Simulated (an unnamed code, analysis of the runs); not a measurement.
# Scatterers in a linear Bi chain, part 2 of 3

Wanted: T(E), conductance and thermopower of the chain with each of a few defects.

unnamed code; DFT PBE, plane waves, PAW; relaxation of a chain's period (the session's first sound run).

So far, conductance of the junction (G₀): step 5 (transmission between the leads, 13 atoms, spin collinear …) 0.00325. Also channels at the energy nearest the Fermi level, one spin: step 3 (bands of the perfect wire) 3.

## Step 7: Relaxing the junction, 12 atoms

This step: DFT PBE, plane waves, PAW; relaxation of a junction in a chain, ends held (unnamed code).

System of this step: linear Bi chain, two Bi replaced by Ir, 2 periods apart. The cell holds 12 atoms: 10 Bi and 2 Ir. Its edges and angles: a = 7.500 Å, b = 7.500 Å, c = 34.009 Å, α = 90.0°, β = 90.0°, γ = 90.0°. Regions: held atoms, 8 atoms (8 Bi); free atoms, 4 atoms (2 Bi and 2 Ir). Vacuum lies along a and b. The structure's axis is c.

4 atoms at the defect are free to relax, while 8 stay where the perfect chain has them, so that the ends still repeat as a lead.

input.yaml reads:

```yaml
crystal:
  lattice:
    - [7.5, 0.0, 0.0]
    - [0.0, 7.5, 0.0]
    - [0.0, 0.0, 34.0088875108]
  atoms:
    - { symbol: Bi, position: [0.5, 0.5, 0.0] }
    - { symbol: Bi, position: [0.5, 0.5, 0.083950819] }
    - { symbol: Bi, position: [0.5, 0.5, 0.167901638] }
    - { symbol: Bi, position: [0.5, 0.5, 0.251852457] }
    - { symbol: Bi, position: [0.5, 0.5, 0.335803276] }
    - { symbol: Ir, position: [0.5, 0.5, 0.417901638], spin: 1.0 }
    - { symbol: Bi, position: [0.5, 0.5, 0.5] }
    - { symbol: Ir, position: [0.5, 0.5, 0.582098362], spin: -1.0 }
    - { symbol: Bi, position: [0.5, 0.5, 0.664196724] }
    - { symbol: Bi, position: [0.5, 0.5, 0.748147543] }
    - { symbol: Bi, position: [0.5, 0.5, 0.832098362] }
    - { symbol: Bi, position: [0.5, 0.5, 0.916049181] }
magnetization:
  spin_polarized: true
kpoints:
  mp_grid: { grid: [1, 1, 2] }
scf:
  occupations: { method: fermi_dirac, width: 0.05 }
hamiltonian:
  xc: pbe
relax:
  constraints: [{ sites: [0, 1, 2, 3, 8, 9, 10, 11] }]
  f_tol: 0.03
  max_steps: 40
```

On the command line:

```
$ dft run input.yaml --threads 4 --pin off --max-ram 8192MiB --backend cpu --events-out ev --progress --plain --runs-dir out
```

Elapsed: 3.1 min, on 4 threads of Arm Neoverse V1, shared host; peak memory 3.8 GiB; 12 min of CPU time.

The steps of the relaxation:

```tsv
step	energy less that of the first step (eV)	largest force component (eV/Å)
1	0.0000	1.1488
2	-0.2443	0.6218
3	-0.3633	0.4750
4	-0.4398	0.4144
5	-0.4931	0.3155
6	-0.4842	0.3409
7	-0.5002	0.0651
8	-0.5005	0.0199
```

Relaxation step 6 was tried and not accepted.

The run keeps the 8 symmetry operations that it works with, so distortions that break them were not tested.

The atoms that moved most (Å):

```tsv
atom	dx	dy	dz	length
Bi5	0.000	0.000	0.827	0.827
Ir6	0.000	0.000	0.605	0.605
Bi7	0.000	0.000	0.410	0.410
Ir8	0.000	0.000	0.173	0.173
```

Numbers from this step:

| Item | Value |
| --- | --- |
| energy at zero smearing | -147816.0140 eV |
| total moment | -0.1205 μB |
| absolute moment | 6.194 μB |

Site moment by atom:

```tsv
atom	site moment (μB)
Bi1	0.003
Bi2	0.107
Bi3	-0.110
Bi4	0.252
Bi5	-0.247
Ir6	0.968
Bi7	-0.047
Ir8	-0.920
Bi9	0.127
Bi10	-0.106
Bi11	0.109
Bi12	-0.025
```

The largest force component on a free atom ends at 0.020 eV/Å, under the limit of 0.03. The first Ir ends nearest to Bi at 2.57 Å and Bi at 2.60 Å; its sphere holds +0.97 μB. 1 atom of the wire itself, hydrogen apart, moved by over 0.45 Å, up to 0.83 Å.

## Step 8: Transmission between the leads, 12 atoms, spin collinear, start atoms

This step: DFT PBE, plane waves, PAW; transmission of a junction in a chain (unnamed code).

The transmission is computed for this geometry in the same way.

input.yaml reads:

```yaml
crystal:
  lattice:
    - [7.5, 0.0, 0.0]
    - [0.0, 7.5, 0.0]
    - [0.0, 0.0, 34.0088875108]
  atoms:
    - { symbol: Bi, position: [0.5, 0.5, 0.0] }
    - { symbol: Bi, position: [0.5, 0.5, 0.083950819] }
    - { symbol: Bi, position: [0.5, 0.5, 0.167901638] }
    - { symbol: Bi, position: [0.5, 0.5, 0.251852457] }
    - { symbol: Bi, position: [0.5, 0.5, 0.3601223121], spin: -0.25 }
    - { symbol: Ir, position: [0.5, 0.5, 0.4356833429], spin: 0.97 }
    - { symbol: Bi, position: [0.5, 0.5, 0.5120411735] }
    - { symbol: Ir, position: [0.5, 0.5, 0.5871887393], spin: -0.92 }
    - { symbol: Bi, position: [0.5, 0.5, 0.664196724] }
    - { symbol: Bi, position: [0.5, 0.5, 0.748147543] }
    - { symbol: Bi, position: [0.5, 0.5, 0.832098362] }
    - { symbol: Bi, position: [0.5, 0.5, 0.916049181] }
magnetization:
  spin_polarized: true
kpoints:
  mp_grid: { grid: [1, 1, 4] }
scf:
  occupations: { method: fermi_dirac, width: 0.05 }
hamiltonian:
  xc: pbe
output:
  transmission:
    e_range: [-2, 2]
    de: 0.035
    kmesh: [1, 1]
    reduced_basis: true
    leads: [[11, 0]]
  dos: { projected: true, e_range: [-4, 3] }
  write_potential: true
  write_density: true
  volumetric_format: npy
```

The job ended after 3.1 min (4 threads; peak memory 4 GiB).

Numbers from this step:

```
energy at zero smearing                                       : -147816.0577 eV
total moment                                                  : -0.1556 μB
absolute moment                                               : 6.111 μB
transmission at the energy nearest the Fermi level, spin up   : 0.6451
transmission at the energy nearest the Fermi level, spin down : 0.7657
step of the lead's Hamiltonian                                : 105.1 meV
conductance of the junction                                   : 0.7120 G₀
```

The transmission by energy, zero at the Fermi level:

```tsv
energy (eV)	spin up	spin down
-2.000	0.513	0.636
-1.790	0.600	0.741
-1.615	0.688	0.832
-1.405	0.809	0.909
-1.265	0.853	0.886
-1.195	0.843	0.810
-0.985	0.760	0.993
-0.880	1.03	0.960
-0.810	1.02	0.896
-0.600	0.928	0.792
-0.390	0.817	1.30
-0.285	0.771	2.02
-0.215	0.724	1.49
-0.005	0.645	0.766
0.205	0.830	0.722
0.415	1.59	0.929
0.450	1.60	0.980
0.590	1.29	1.17
0.730	1.12	1.24
0.800	1.11	1.23
1.010	1.20	1.15
1.185	1.22	1.06
1.395	1.20	0.680
1.605	0.783	0.414
1.815	0.272	0.301
```

Open channels of the lead against energy, zero at the Fermi level:

```tsv
energy (eV)	spin up	spin down
-2.00	1	1
-1.90	1	1
-1.79	1	1
-1.69	1	1
-1.58	1	1
-1.48	3	3
-1.37	3	3
-1.23	3	3
-1.12	3	3
-1.02	3	3
-0.92	3	3
-0.81	3	3
-0.70	3	3
-0.60	3	3
-0.49	3	3
-0.39	3	3
-0.28	3	3
-0.18	3	3
-0.07	3	3
-0.01	3	3
0.07	3	3
0.17	3	3
0.28	3	3
0.38	3	3
0.48	3	3
0.59	3	3
0.69	3	3
0.80	3	3
0.91	3	3
1.01	3	3
1.11	3	3
1.22	3	3
1.36	3	3
1.47	3	3
1.57	3	3
1.68	3	3
1.78	3	3
1.89	1	1
1.99	1	1
```

Projected DOS an atom over height of the atomic layer and energy from the Fermi level. Layers: Bi Bi Bi Bi Bi Ir Bi Ir Bi Bi Bi Bi (hydrogen named only where alone); broadened by a Gaussian of 0.15 eV, since few k-points sample the long cell.

Ten even steps from '0' (0.00 states/eV) to '9' (5.11 states/eV), each cell a mean:
```
122121312111
012121300121
101221101111
201231102112
221332222121
110225152121
120233232111
120248383122
111329292212
413417171412
224315151442
455217071354
222139073122
000024141000
000016361000
000002130000
000000001000
000000000000
000000000000
110000000001
000000000000
000000000000
```
Columns: height of the atomic layer (Å) from 0 to 31.2 (not evenly spaced); rows upwards: energy from the Fermi level (eV) from -3.98 to 1.47.

Site moment by atom:

```tsv
atom	site moment (μB)
Bi1	0.000
Bi2	0.105
Bi3	-0.109
Bi4	0.246
Bi5	-0.246
Ir6	0.957
Bi7	-0.046
Ir8	-0.921
Bi9	0.124
Bi10	-0.105
Bi11	0.104
Bi12	-0.024
```

The conductance is 0.712 G₀, with 3 spin-up and 3 spin-down channels open in the lead. The lead's Hamiltonian steps by 105.1 meV, which the program calls too much for a lead. The largest term of the program's error estimate is 18 %.

## Step 9: Landauer integrals, 12 atoms

This step: Landauer integrals over the computed T(E), interpolated linearly between its energies (analysis of the runs above).

Numbers from this step:

```
conductance at 300 K, interpolated from T(E) : 0.7129 G₀
thermopower at 300 K                         : 5.334 μV/K
Lorenz number over L0                        : 1.043
spin polarisation of the transmission        : -8.249 %
```

T(E) held rigid; rough near sharp steps of T(E). The conductance at 300 K by shift of the leads' level:

shift of the leads' level (eV), conductance at 300 K (G₀) and a bar from the least value:
```
    -1.65       0.74 #########
    -1.55       0.79 ###########
    -1.40       0.86 #############
    -1.30       0.87 #############
    -1.20       0.81 ###########
    -1.10       0.52 
    -0.95       0.89 ##############
    -0.85       0.97 #################
    -0.75       0.93 ################
    -0.65       0.88 ##############
    -0.50       0.70 #######
    -0.40       0.97 #################
    -0.30       1.30 ##############################
    -0.15       0.92 ###############
    -0.05       0.75 #########
     0.05       0.70 #######
     0.15       0.73 ########
     0.30       0.98 ##################
     0.40       1.21 ##########################
     0.50       1.27 #############################
     0.65       1.21 ##########################
     0.75       1.18 #########################
     0.85       1.17 #########################
     0.95       1.17 #########################
     1.10       1.17 #########################
     1.20       1.13 #######################
     1.30       1.04 ####################
     1.40       0.93 ################
     1.55       0.71 #######
     1.65       0.51
```

T(E) held rigid; rough near sharp steps of T(E). The thermopower at 300 K by shift of the leads' level:

```tsv
shift of the leads' level (eV)	thermopower at 300 K (μV/K)
-1.6	-4.79
-1.4	-2.37
-1.2	13.3
-1.0	-54.9
-0.8	3.59
-0.6	6.42
-0.4	-36.8
-0.2	21.3
0.0	5.33
0.2	-12.9
0.4	-9.51
0.6	2.73
0.8	0.572
1.0	-0.108
1.2	4.27
1.4	9.34
1.6	23.2
```

The two levels move by half the bias each and T(E) is held rigid. Table of current from the zero-bias T(E) by bias:

```tsv
bias (V)	current from the zero-bias T(E) (μA)
0.000	0
0.100	5.55
0.200	11.3
0.300	17.4
0.400	24.1
0.500	31.8
0.600	40.3
0.700	49.3
0.800	58.0
0.900	66.1
1.000	73.7
1.100	81.5
1.200	89.5
1.300	97.6
1.400	106
1.500	114
1.600	122
1.700	130
1.800	139
1.900	147
2.000	154
```

The thermopower is 5.33 μV/K. The Lorenz ratio is 1.04, where the Wiedemann-Franz law gives 1. Moving the level by up to 0.1 eV either way gives -3.4 to 15 μV/K.

## Step 10: Transmission between the leads, 12 atoms, spin none, start network

This step: DFT PBE, plane waves, PAW; transmission of a junction in a chain (unnamed code).

System of this step: linear Bi chain, one atom moved sideways, not relaxed. The cell holds 12 atoms: 12 Bi. Its edges and angles: a = 7.500 Å, b = 7.500 Å, c = 34.261 Å, α = 90.0°, β = 90.0°, γ = 90.0°. Regions: held atoms, 8 atoms (8 Bi); free atoms, 4 atoms (4 Bi). Vacuum lies along a and b. The structure's axis is c.

The transmission is computed for this geometry, without spin, unlike the transmission run before.

input.yaml, the sections that differ from step 8:

```yaml
crystal:
  lattice:
    - [7.5, 0.0, 0.0]
    - [0.0, 7.5, 0.0]
    - [0.0, 0.0, 34.2608875108]
  atoms:
    - { symbol: Bi, position: [0.5, 0.5, 0.0] }
    - { symbol: Bi, position: [0.5, 0.5, 0.083333333] }
    - { symbol: Bi, position: [0.5, 0.5, 0.166666667] }
    - { symbol: Bi, position: [0.5, 0.5, 0.25] }
    - { symbol: Bi, position: [0.5, 0.5, 0.333333333] }
    - { symbol: Bi, position: [0.5, 0.5, 0.416666667] }
    - { symbol: Bi, position: [0.553333333, 0.5, 0.5] }
    - { symbol: Bi, position: [0.5, 0.5, 0.583333333] }
    - { symbol: Bi, position: [0.5, 0.5, 0.666666667] }
    - { symbol: Bi, position: [0.5, 0.5, 0.75] }
    - { symbol: Bi, position: [0.5, 0.5, 0.833333333] }
    - { symbol: Bi, position: [0.5, 0.5, 0.916666667] }
# kpoints, scf, hamiltonian, output: as in step 8
# magnetization: removed
```

Run time: 51 s. Hardware: 4 threads; peak memory 2.5 GiB.

This step gave:

```yaml
energy_at_zero_smearing: -148744.5585 eV
transmission_at_the_energy_nearest_the_fermi_level_one_spin: 2.999
step_of_the_lead_s_hamiltonian: 2 meV
conductance_of_the_junction: 2.999 G₀
```

Table of transmission, one spin by energy, zero at the Fermi level:

energy (eV), transmission, one spin and a bar from the least value:
```
   -2.000       0.99 
   -1.790       0.98 
   -1.615       0.96 
   -1.405       2.74 ##########################
   -1.195       2.91 #############################
   -0.985       2.96 #############################
   -0.810       2.98 ##############################
   -0.600       2.99 ##############################
   -0.390       3.00 ##############################
   -0.215       3.00 ##############################
   -0.040       3.00 ##############################
   -0.005       3.00 ##############################
    0.205       3.00 ##############################
    0.415       3.00 ##############################
    0.590       2.99 ##############################
    0.800       2.99 ##############################
    1.010       2.98 ##############################
    1.185       2.96 #############################
    1.395       2.93 #############################
    1.605       2.85 ############################
    1.815       2.44 ######################
```

Open channels of the lead, one spin against energy, zero at the Fermi level:

energy (eV), open channels of the lead, one spin and a bar from the least value:
```
    -2.00       1.00 
    -1.90       1.00 
    -1.79       1.00 
    -1.69       1.00 
    -1.58       1.00 
    -1.48       3.00 ##############################
    -1.37       3.00 ##############################
    -1.23       3.00 ##############################
    -1.12       3.00 ##############################
    -1.02       3.00 ##############################
    -0.92       3.00 ##############################
    -0.81       3.00 ##############################
    -0.70       3.00 ##############################
    -0.60       3.00 ##############################
    -0.49       3.00 ##############################
    -0.39       3.00 ##############################
    -0.28       3.00 ##############################
    -0.18       3.00 ##############################
    -0.07       3.00 ##############################
    -0.01       3.00 ##############################
     0.07       3.00 ##############################
     0.17       3.00 ##############################
     0.28       3.00 ##############################
     0.38       3.00 ##############################
     0.48       3.00 ##############################
     0.59       3.00 ##############################
     0.69       3.00 ##############################
     0.80       3.00 ##############################
     0.91       3.00 ##############################
     1.01       3.00 ##############################
     1.11       3.00 ##############################
     1.22       3.00 ##############################
     1.36       3.00 ##############################
     1.47       3.00 ##############################
     1.57       3.00 ##############################
     1.68       3.00 ##############################
     1.78       3.00 ##############################
     1.89       1.00 
     1.99       1.00
```

Projected DOS an atom over height of the atomic layer and energy from the Fermi level. Layers: Bi Bi Bi Bi Bi Bi Bi Bi Bi Bi Bi Bi (hydrogen named only where alone); broadened by a Gaussian of 0.15 eV, since few k-points sample the long cell.

Ten even steps from '0' (0.12 states/eV) to '9' (2.41 states/eV), each cell a mean:
```
333344344333
433334343333
223223332232
333333333333
333333333333
333333333333
343333433334
333333333333
444444444444
444445554444
666667676666
999999899999
556654445665
000000000000
000000000000
000000000000
000000000000
000000000000
000000000000
000000000000
111110001111
000000000000
```
Columns: height of the atomic layer (Å) from 0 to 31.4; rows upwards: energy from the Fermi level (eV) from -3.98 to 1.47.

The conductance is 3.00 G₀, with 3 channels a spin open in the lead. The lead's Hamiltonian steps by 2.0 meV, which the program lets pass, though it counts in the error estimate.

## Step 11: Landauer integrals, 12 atoms (run 2)

This step: Landauer integrals over the computed T(E), interpolated linearly between its energies (analysis of the runs above).

This step gave:

```yaml
conductance_at_300_k_interpolated_from_t_e: 2.999 G₀
thermopower_at_300_k: 0.002906 μV/K
lorenz_number_over_l0: 0.9994
```

T(E) held rigid; rough near sharp steps of T(E). The conductance at 300 K by shift of the leads' level:

```tsv
shift of the leads' level (eV)	conductance at 300 K (G₀)
-1.6	1.13
-1.4	2.72
-1.2	2.90
-1.0	2.96
-0.8	2.98
-0.6	2.99
-0.4	3.00
-0.2	3.00
0.0	3.00
0.2	3.00
0.4	3.00
0.6	2.99
0.8	2.99
1.0	2.98
1.2	2.96
1.4	2.93
1.6	2.85
```

T(E) held rigid; rough near sharp steps of T(E). Table of thermopower at 300 K by shift of the leads' level:

```tsv
shift of the leads' level (eV)	thermopower at 300 K (μV/K)
-1.6	-38.1
-1.4	-6.27
-1.2	-1.13
-1.0	-0.409
-0.8	-0.193
-0.6	-0.0998
-0.4	-0.0419
-0.2	-0.0121
0.0	0.00291
0.2	0.0189
0.4	0.0388
0.6	0.0624
0.8	0.0891
1.0	0.139
1.2	0.263
1.4	0.584
1.6	1.77
```

The two levels move by half the bias each and T(E) is held rigid. The current from the zero-bias T(E) by bias:

```tsv
bias (V)	current from the zero-bias T(E) (μA)
0.000	0
0.100	23.2
0.200	46.5
0.300	69.7
0.400	92.9
0.500	116
0.600	139
0.700	163
0.800	186
0.900	209
1.000	232
1.100	255
1.200	279
1.300	302
1.400	325
1.500	348
1.600	371
1.700	394
1.800	417
1.900	440
2.000	463
```

The thermopower is 0.00291 μV/K. The Lorenz ratio is 1.00, where the Wiedemann-Franz law gives 1. Moving the level by up to 0.1 eV either way gives -0.0038 to 0.0094 μV/K.

[end of part 2 of 3]

[Logs are printed without paths, hosts, clocks, repeated set-up lines and the standing remarks that a program may print on its own settings, such as how far it seeks lower states.]

[Hosts, paths, dates, database ids (printed as entryN), source tags and the programs' standing remarks are cut or masked in the printed files.]
